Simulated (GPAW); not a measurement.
## Core-hole calculation of the Zn K edge in ZnFe3C (Pm-3m)

What does one-electron theory with a core hole give for the Zn K edge of ZnFe3C (Pm-3m)?

Calculated with GPAW 26.7.0; X-ray absorption from dipole matrix elements to empty bands, plane-wave PAW LDA.

**1. The starting structure**

It takes space group Pm-3m (No. 221, cubic). The conventional cell has a = 3.773 Å, b = 3.773 Å, c = 3.773 Å, α = 90.00°, β = 90.00°, γ = 90.00°. Zn has 12 Fe at 2.67 Å nearest. Nearest to Fe lie 2 C at 1.89 Å and 8 Fe at 2.67 Å and 4 Zn at 2.67 Å. Nearest to C lie 6 Fe at 1.89 Å. Farther neighbours are not listed.

Coordinates:

```
Zn Fe C
1.0
     3.77289    0.00000    0.00000
     0.00000    3.77289    0.00000
     0.00000    0.00000    3.77289
Zn Fe C
1 3 1
Direct
  0.00000 0.00000 0.00000
  0.50000 0.50000 0.00000
  0.00000 0.50000 0.50000
  0.50000 0.00000 0.50000
  0.50000 0.50000 0.50000
```

**2. Ground state of the crystal**

A plain self-consistent run shows whether there is a gap and which moments survive; both decide the set-up of the core-hole run.

scf.py

```python
import numpy as np
from ase import Atoms
from ase.parallel import parprint, paropen
from gpaw import GPAW, PW, FermiDirac, Mixer, MixerDif, setup_paths
from gpaw.test import gen
setup_paths.insert(0, '.')
gen('Zn', name='nch1s', xcname='LDA', corehole=(1, 0, 0), write_xml=True)
from gpaw.mpi import world
world.barrier()

atoms = Atoms('ZnFe3C',
    cell=[[3.77289, 0, 0],
     [0, 3.77289, 0],
     [0, 0, 3.77289]],
    scaled_positions=[[0, 0, 0],
     [0.5, 0.5, 0],
     [0, 0.5, 0.5],
     [0.5, 0, 0.5],
     [0.5, 0.5, 0.5]],
    magmoms=[0.0, 4.0, 4.0, 4.0, 0.0],
    pbc=True)
atoms.calc = calc = GPAW(legacy_gpaw=True, mode=PW(430), xc='LDA', setups={0: 'nch1s'},
    kpts={'size': (7, 7, 7), 'gamma': True}, occupations=FermiDirac(0.05),
    charge=0, mixer=MixerDif(0.05, 8, 50), maxiter=150,
    convergence={'density': 0.0001}, txt='scf.txt')
energy = atoms.get_potential_energy() + calc.get_reference_energy()
ef = calc.get_fermi_level()
out = dict(energy=energy, fermi=ef, forces=atoms.get_forces().tolist(), magmoms=atoms.get_magnetic_moments().tolist())
parprint(f'all-electron energy {energy:.4f} eV, Fermi level {ef:.4f} eV')
ev = np.array([[calc.get_eigenvalues(k, s) for k in range(len(calc.get_ibz_k_points()))] for s in range(calc.get_number_of_spins())])
out['homo'], out['lumo'], out['counts'] = ev[ev < ef].max(), ev[ev > ef].min(), sorted(set((ev < ef).sum((0, 2)).tolist()))
out['filled'] = (ev[:, 0] < ef).sum(1).tolist()
import json
with paropen('out.json', 'w') as f:
    json.dump(out, f)
```

Launch:

```console
> OMP_NUM_THREADS=1 mpirun -n 4 gpaw python scf.py
```

Numbers of over 12 decimals in the logs are rounded to 6 here.

The log of the run:

```text
Input parameters:
  convergence: {density: 0.0001}
  kpts: {gamma: True,
         size: (7, 7, 7)}
  maxiter: 150
  mixer: {backend: pulay,
          beta: 0.05,
          method: difference,
          nmaxold: 8,
          weight: 50}
  mode: {ecut: 430.0,
         name: pw}
  occupations: {fixmagmom: False,
                name: fermi-dirac,
                width: 0.05}
  setups: {0: nch1s}

Initialize ...

[... PAW data sets ...]

Reference energy: -153480.522353  # eV

Spin-polarized calculation.
Initial magnetic moment: 12.000000

[... convergence settings ...]
Symmetries present (total): 48
  [... symmetry matrices ...]

343 k-points: 7 x 7 x 7 Monkhorst-Pack grid
20 k-points in the irreducible part of the Brillouin zone
       k-points in crystal coordinates                weights
   0:     0.00000000    0.00000000    0.00000000          1/343
   1:     0.14285714    0.00000000    0.00000000          6/343
   2:     0.14285714    0.14285714    0.00000000         12/343
   3:     0.14285714    0.14285714    0.14285714          8/343
   4:     0.28571429    0.00000000    0.00000000          6/343
   5:     0.28571429    0.14285714    0.00000000         24/343
   6:     0.28571429    0.14285714    0.14285714         24/343
   7:     0.28571429    0.28571429    0.00000000         12/343
   8:     0.28571429    0.28571429    0.14285714         24/343
   9:     0.28571429    0.28571429    0.28571429          8/343
          ...
  19:     0.42857143    0.42857143    0.42857143          8/343

Wave functions: Plane wave expansion
  Cutoff energy: 430.000 eV
  Number of coefficients (min, max): 1045, 1097
  Pulay-stress correction: 0.000000 eV/Ang^3 (de/decut=0.000000)
  Using FFTW library
  Wavefunction extrapolation:
    Improved wavefunction reuse through dual PAW basis

Occupation numbers: Fermi-Dirac:
  width: 0.0500  # eV

Eigensolver
   Davidson(niter=2)

Densities:
  Coarse grid: 20*20*20 grid
  Fine grid: 40*40*40 grid
  Total Charge: 0.000000

Density mixing:
  Method: difference
  Backend: pulay
  Linear mixing parameter: 0.05
  old densities: 8
  Width of damping distribution: 1.1
  Damping of long wavelength oscillations: 50

[... Hamiltonian set-up ...]
Number of atoms: 5
Number of atomic orbitals: 40
Number of bands in calculation: 36
Number of valence electrons: 40
Bands to converge: occupied

... initialized

Initializing position-dependent things.

Density initialized from atomic densities
Creating initial wave functions:
  36 bands from LCAO basis set

Positions:
   0 Zn     0.000000    0.000000    0.000000    ( 0.0000,  0.0000,  0.0000)
   1 Fe     1.886445    1.886445    0.000000    ( 0.0000,  0.0000,  4.0000)
   2 Fe     0.000000    1.886445    1.886445    ( 0.0000,  0.0000,  4.0000)
   3 Fe     1.886445    0.000000    1.886445    ( 0.0000,  0.0000,  4.0000)
   4 C      1.886445    1.886445    1.886445    ( 0.0000,  0.0000,  0.0000)

Unit cell:
           periodic     x           y           z      points  spacing
  1. axis:    yes    3.772890    0.000000    0.000000    20     0.1886
  2. axis:    yes    0.000000    3.772890    0.000000    20     0.1886
  3. axis:    yes    0.000000    0.000000    3.772890    20     0.1886

  Lengths:   3.772890   3.772890   3.772890
  Angles:   90.000000  90.000000  90.000000

Effective grid spacing dv^(1/3) = 0.1886

iter:   1   -43.291312                   +12.0151
iter:   2   -43.497504   -0.57  -1.22    +9.1537
iter:   3   -42.293557   -1.08  -1.31    +6.1175
iter:   4   -42.456645   -1.80  -1.63    +4.4616
iter:   5   -42.478153   -2.62  -1.69    +4.3309
iter:   6   -42.500118   -2.14  -1.72    +4.0979
iter:   7   -42.516460   -2.87  -2.18    +4.0536
iter:   8   -42.491636   -2.99  -2.10    +4.0415
iter:   9   -42.491835   -3.42  -2.30    +4.0457
iter:  10   -42.486392c  -3.31  -2.36    +4.0414
iter:  11   -42.485868c  -4.34  -2.80    +4.0362
iter:  12   -42.485022c  -4.12  -2.94    +4.0342
iter:  13   -42.484885c  -4.64  -2.95    +4.0344
iter:  14   -42.484714c  -4.26  -3.29    +4.0329
iter:  15   -42.484641c  -5.02  -3.67    +4.0326
iter:  16   -42.484647c  -6.00  -4.61c   +4.0317
iter:  17   -42.484644c  -5.94  -4.52c   +4.0314
iter:  18   -42.484646c  -6.62  -4.82c   +4.0314
iter:  19   -42.484646c  -6.93  -5.29c   +4.0312
iter:  20   -42.484645c  -7.12  -5.36c   +4.0312
iter:  21   -42.484644c  -7.31  -5.47c   +4.0312
iter:  22   -42.484644c  -7.49c -5.87c   +4.0312

Converged after 22 iterations.

Dipole moment: (-0.000000, -0.000000, -0.000000) |e|*Ang

Total magnetic moment: (0.000000, 0.000000, 4.031207)
Local magnetic moments:
   0 Zn ( 0.000000,  0.000000, -0.065232)
   1 Fe ( 0.000000,  0.000000,  1.402610)
   2 Fe ( 0.000000,  0.000000,  1.402610)
   3 Fe ( 0.000000,  0.000000,  1.402610)
   4 C  ( 0.000000,  0.000000, -0.069924)

Energy contributions relative to reference atoms: (reference = -153480.522353)

Kinetic:        +19.955322
Potential:      -16.035776
External:        +0.000000
XC:             -46.850866
Entropy (-ST):   -0.030081
Local:           +0.461716
SIC:             +0.000000
--------------------------
Free energy:    -42.499685
Extrapolated:   -42.484644

Spin contamination: 0.287529 electrons
Showing only first 2 kpts
                      Up                     Down
 Kpt  Band  Eigenvalues  Occupancy  Eigenvalues  Occupancy
  0    18      8.03412    1.00000      9.43320    0.00152
  0    19      8.03412    1.00000      9.43320    0.00152
  0    20      8.96157    0.95014     10.34833    0.00000
  0    21      8.99061    0.91424     10.34833    0.00000

  1    18      8.03185    1.00000      9.36555    0.00587
  1    19      8.14574    1.00000      9.38805    0.00375
  1    20      8.86541    0.99239     10.30767    0.00000
  1    21      8.98873    0.91714     10.34653    0.00000

Fermi level: 9.10893

No gap
No difference between direct/indirect transitions

Forces in eV/Ang:
  0 Zn   -0.00000   -0.00000   -0.00000
  1 Fe    0.00000    0.00000    0.00000
  2 Fe    0.00000    0.00000    0.00000
  3 Fe    0.00000    0.00000    0.00000
  4 C     0.00000    0.00000    0.00000
Scalar-relativistic atomic LDA calculation for Zn (Zinc, Z=30)
Core hole in 1s state (1s occupation: 2.0)
600 radial gridpoints.
|------------------------------------------------|
|------------------------------------------------|
[... the atom generator's iteration count ...]

Energy contributions:
-------------------------
Kinetic:    +1820.136505
XC:           -68.759408
Potential:  -3544.299429
-------------------------
Total:      -1792.922333

state      eigenvalue         ekin         rmax
-----------------------------------------------
1s^2.0 :  -349.206168   449.580746        0.033
2s^2.0 :   -42.473795    85.129008        0.190
2p^6.0 :   -36.877768    83.147768        0.152
3s^2.0 :    -4.724967    18.930386        0.589
3p^6.0 :    -3.060180    16.736648        0.592
3d^10.0:    -0.383140    11.061255        0.564
4s^2.0 :    -0.228494     1.468588        2.078
4p^0.0 :    -0.045217     0.573191        3.031
-----------------------------------------------
(units: Bohr and Hartree)

Generating PAW setup
Kinetic energy of the core from tauc = 1724.019189
Cutoffs:
rc(s)=2.430
rc(p)=2.400
rc(d)=2.230
rc(vbar)=2.260
rc(comp)=2.200
rc(nct)=2.430

Kinetic energy of the core states: 1706.586777
Charge: 0.0
Core electrons: 18.0
Valence electrons: 12.0
Pseudo-core charge: 0.107007
Shape function alpha=2.066
Pseudo-electron charge 3.914685
state    eigenvalue         norm
--------------------------------
4s(2) :    -0.228494     1.130383
*s    :     0.771506
4p(0) :    -0.045217     1.008310
*p    :     0.954783
3d(10):    -0.383140     0.154691
*d    :     0.616860
--------------------------------

Diagonalizing with gridspacing h=0.050

state   all-electron     PAW
-------------------------------
4s:      -0.228494    -0.228671
4p:      -0.045217    -0.045275
3d:      -0.383140    -0.383726
*f:                    0.072913
-------------------------------
all-electron energy -153523.0070 eV, Fermi level 9.1089 eV
```

Elapsed: 28 s, on 4 MPI ranks of Intel Xeon Platinum 8223CL at 3.00GHz (Skylake/Cascade Lake), shared host; peak memory 0.26 GiB; 1.8 min of CPU time.

The mesh shows no gap, so the system is treated as a metal and the core electron is put at the Fermi level (neutral cell).

Site moments (μB): -0.07, 1.40, 1.40, 1.40, -0.07.

**3. Spectrum without a core hole, **

Without a hole the spectrum is the empty density of states of the right symmetry on the absorber, weighted by matrix elements. It needs only the small cell and serves as the baseline. The data set with a hole of occupation 0 only carries the core orbital.

xas.py

```python
import numpy as np
from ase import Atoms
from ase.parallel import parprint, paropen
from gpaw import GPAW, PW, FermiDirac, Mixer, MixerDif, setup_paths
from gpaw.test import gen
setup_paths.insert(0, '.')
gen('Zn', name='nch1s', xcname='LDA', corehole=(1, 0, 0), write_xml=True)
from gpaw.mpi import world
world.barrier()

atoms = Atoms('ZnFe3C',
    cell=[[3.77289, 0, 0],
     [0, 3.77289, 0],
     [0, 0, 3.77289]],
    scaled_positions=[[0, 0, 0],
     [0.5, 0.5, 0],
     [0, 0.5, 0.5],
     [0.5, 0, 0.5],
     [0.5, 0.5, 0.5]],
    magmoms=[0.0, 4.0, 4.0, 4.0, 0.0],
    pbc=True)
atoms.calc = calc = GPAW(legacy_gpaw=True, mode=PW(430), xc='LDA', setups={0: 'nch1s'},
    kpts={'size': (9, 9, 9), 'gamma': True}, occupations=FermiDirac(0.1),
    charge=0, mixer=MixerDif(0.05, 8, 50), maxiter=150,
    convergence={'density': 0.0001}, txt='scf.txt')
energy = atoms.get_potential_energy() + calc.get_reference_energy()
ef = calc.get_fermi_level()
out = dict(energy=energy, fermi=ef, forces=atoms.get_forces().tolist(), magmoms=atoms.get_magnetic_moments().tolist())
parprint(f'all-electron energy {energy:.4f} eV, Fermi level {ef:.4f} eV')
ev = np.array([[calc.get_eigenvalues(k, s) for k in range(len(calc.get_ibz_k_points()))] for s in range(calc.get_number_of_spins())])
out['homo'], out['lumo'], out['counts'] = ev[ev < ef].max(), ev[ev > ef].min(), sorted(set((ev < ef).sum((0, 2)).tolist()))
out['filled'] = (ev[:, 0] < ef).sum(1).tolist()

from ase.units import Ha
from gpaw.xas import dipole_matrix_elements
nb = int(calc.get_number_of_electrons() / 2) + 50
top = nb
nscf = calc.fixed_density(kpts={'size': (5, 5, 5), 'gamma': True},
    convergence={'eigenstates': 1.0}, txt='nscf.txt')
nscf.diagonalize_full_hamiltonian(nbands=nb)
cell = atoms.cell.array
ops = [cell.T @ U.T @ np.linalg.inv(cell.T) for U in nscf.wfs.kd.symmetry.op_scc]
E = np.arange(-25, 34, 0.1)
fwhm = np.interp(E, [4, 25], [1.67, 3.5])
Y, X, zero, highest = 0, 0, 1e9, 1e9
for spin in range(nscf.get_number_of_spins()):
    wfs = nscf.wfs
    A = dipole_matrix_elements(wfs.setups[0])
    eps = np.zeros((wfs.kd.nibzkpts, nb))
    d = np.zeros((3, A.shape[1], wfs.kd.nibzkpts, nb), complex)
    for kpt in wfs.kpt_u:
        if kpt.s == spin and 0 in kpt.P_ani:
            eps[kpt.k] = kpt.eps_n * Ha
            d[:, :, kpt.k] = (kpt.weight * wfs.nspins / 2) ** 0.5 * np.inner(A, kpt.P_ani[0])
    world.sum(eps)
    world.sum(d)
    T = np.einsum('amkn,bmkn->abkn', d, d.conj()).real
    T = sum(np.einsum('ai,ijkn,bj->abkn', R, T, R) for R in ops) / len(ops)
    empty = eps > ef
    zero, highest = min(zero, eps[empty].min()), min(highest, eps[:, top - 1].min())
    lines = [(eps, T, empty)] if spin == 0 else lines + [(eps, T, empty)]
for eps, T, empty in lines:
    f = np.einsum('aakn->akn', T).reshape(3, -1)
    x = eps.ravel() - zero
    w = np.interp(x, E, fwhm) / 2.35482
    g = np.exp(-0.5 * ((E[:, None] - x) / w) ** 2) / (w * (2 * np.pi) ** 0.5)
    Y = Y + (f * empty.ravel()) @ g.T
    X = X + (f * ~empty.ravel()) @ g.T
out.update(E=E.round(2).tolist(), xas=Y.tolist(), xes=X.tolist(), zero=zero, valid=highest - zero, nk=len(eps), nb=nb)
for i in range(0, len(E), 10):
    parprint(f'{E[i]:7.2f}', *(f'{v:10.3e}' for v in Y[:, i]))
import json
with paropen('out.json', 'w') as f:
    json.dump(out, f)
```

Launch:

```console
> OMP_NUM_THREADS=1 mpirun -n 4 gpaw python xas.py
```

The log of the run:

```text
Input parameters:
  convergence: {density: 0.0001}
  kpts: {gamma: True,
         size: (9, 9, 9)}
  maxiter: 150
  mixer: {backend: pulay,
          beta: 0.05,
          method: difference,
          nmaxold: 8,
          weight: 50}
  mode: {ecut: 430.0,
         name: pw}
  occupations: {fixmagmom: False,
                name: fermi-dirac,
                width: 0.1}
  setups: {0: nch1s}

Initialize ...

[...]
SIC:             +0.000000
--------------------------
Free energy:    -42.901861
Extrapolated:   -42.835061

Spin contamination: 0.276152 electrons
Showing only first 2 kpts
                      Up                     Down
 Kpt  Band  Eigenvalues  Occupancy  Eigenvalues  Occupancy
[...]
1    20      8.79235    0.96230     10.20102    0.00002
  1    21      8.99374    0.77309     10.33124    0.00001

Fermi level: 9.11633

No gap
No difference between direct/indirect transitions
[key lines of the parts left out:]
Converged after 4 iterations.
Dipole moment: (-0.000000, -0.000000, -0.000000) |e|*Ang
```

The job ended after 48 s (4 MPI ranks; peak memory 0.27 GiB).

The run ended with an error.

The program stopped, so this step gives no result.

**4. Supercell without a hole, the energy reference**

The photon energy needs a difference of total energies, so the cell and mesh of the coming hole run are first run without a hole.

scf.py: that of step 2 with these lines changed.

```diff
@@ -10,15 +10,30 @@
 
-atoms = Atoms('ZnFe3C',
-    cell=[[3.77289, 0, 0],
-     [0, 3.77289, 0],
-     [0, 0, 3.77289]],
+atoms = Atoms('Zn4Fe12C4',
+    cell=[[3.77289, 3.77289, 3.77289],
+     [-3.77289, 3.77289, -3.77289],
+     [-3.77289, -3.77289, 3.77289]],
     scaled_positions=[[0, 0, 0],
-     [0.5, 0.5, 0],
      [0, 0.5, 0.5],
      [0.5, 0, 0.5],
-     [0.5, 0.5, 0.5]],
-    magmoms=[0.0, 4.0, 4.0, 4.0, 0.0],
+     [0.5, 0.5, 0],
+     [0.25, 0, 0.75],
+     [0.25, 0.5, 0.25],
+     [0.75, 0, 0.25],
+     [0.75, 0.5, 0.75],
+     [0.5, 0.25, 0.25],
+     [0.5, 0.75, 0.75],
+     [0, 0.25, 0.75],
+     [0, 0.75, 0.25],
+     [0.25, 0.75, 0],
+     [0.25, 0.25, 0.5],
+     [0.75, 0.75, 0.5],
+     [0.75, 0.25, 0],
+     [0.5, 0, 0],
+     [0.5, 0.5, 0.5],
+     [0, 0, 0.5],
+     [0, 0.5, 0]],
+    magmoms=[0.0, 0.0, 0.0, 0.0, 4.0, 4.0, 4.0, 4.0, 4.0, 4.0, 4.0, 4.0, 4.0, 4.0, 4.0, 4.0, 0.0, 0.0, 0.0, 0.0],
     pbc=True)
 atoms.calc = calc = GPAW(legacy_gpaw=True, mode=PW(430), xc='LDA', setups={0: 'nch1s'},
-    kpts={'size': (7, 7, 7), 'gamma': True}, occupations=FermiDirac(0.05),
+    kpts={'size': (3, 3, 3), 'gamma': True}, occupations=FermiDirac(0.1),
     charge=0, mixer=MixerDif(0.05, 8, 50), maxiter=150,
```

Launch:

```console
> OMP_NUM_THREADS=1 mpirun -n 4 gpaw python scf.py
```

The log of the run:

```text
Input parameters:
  convergence: {density: 0.0001}
  kpts: {gamma: True,
         size: (3, 3, 3)}
  maxiter: 150
  mixer: {backend: pulay,
          beta: 0.05,
          method: difference,
          nmaxold: 8,
          weight: 50}
  mode: {ecut: 430.0,
         name: pw}
  occupations: {fixmagmom: False,
                name: fermi-dirac,
                width: 0.1}
  setups: {0: nch1s}

Initialize ...

[...]
*s    :     0.771506
4p(0) :    -0.045217     1.008310
*p    :     0.954783
3d(10):    -0.383140     0.154691
*d    :     0.616860
--------------------------------

Diagonalizing with gridspacing h=0.050

state   all-electron     PAW
-------------------------------
4s:      -0.228494    -0.228671
4p:      -0.045217    -0.045275
3d:      -0.383140    -0.383726
*f:                    0.072913
-------------------------------
all-electron energy -614091.9868 eV, Fermi level 9.1139 eV
[key lines of the parts left out:]
Converged after 35 iterations.
Dipole moment: (0.000000, -0.000000, 0.000000) |e|*Ang
Free energy:   -170.173325
Fermi level: 9.11387
```

It took 2.1 min on 4 MPI ranks; peak memory 0.61 GiB; 8.5 min of CPU time.

Reference energy: -614091.987 eV with the cores included.

(Part 1 of 3 ends here.)

[Banner, clock and machine lines of the logs are left out without a mark of their own.]

[Logs are printed without paths, hosts, clocks, repeated set-up lines and the standing remarks that a program may print on its own settings, such as how far it seeks lower states.]

[Hosts, paths, dates, database ids (printed as entryN), source tags and the programs' standing remarks are cut or masked in the printed files.]

[Lists of maxima count a maximum above −3 eV only where it reaches 4 % of the highest in the window and stands out from its surroundings by 2 % of it (1.5 % where it reaches 55 %); shoulders and weaker maxima are passed over, and of the rest the first, up to two pre-edge ones and the few strongest are named.]
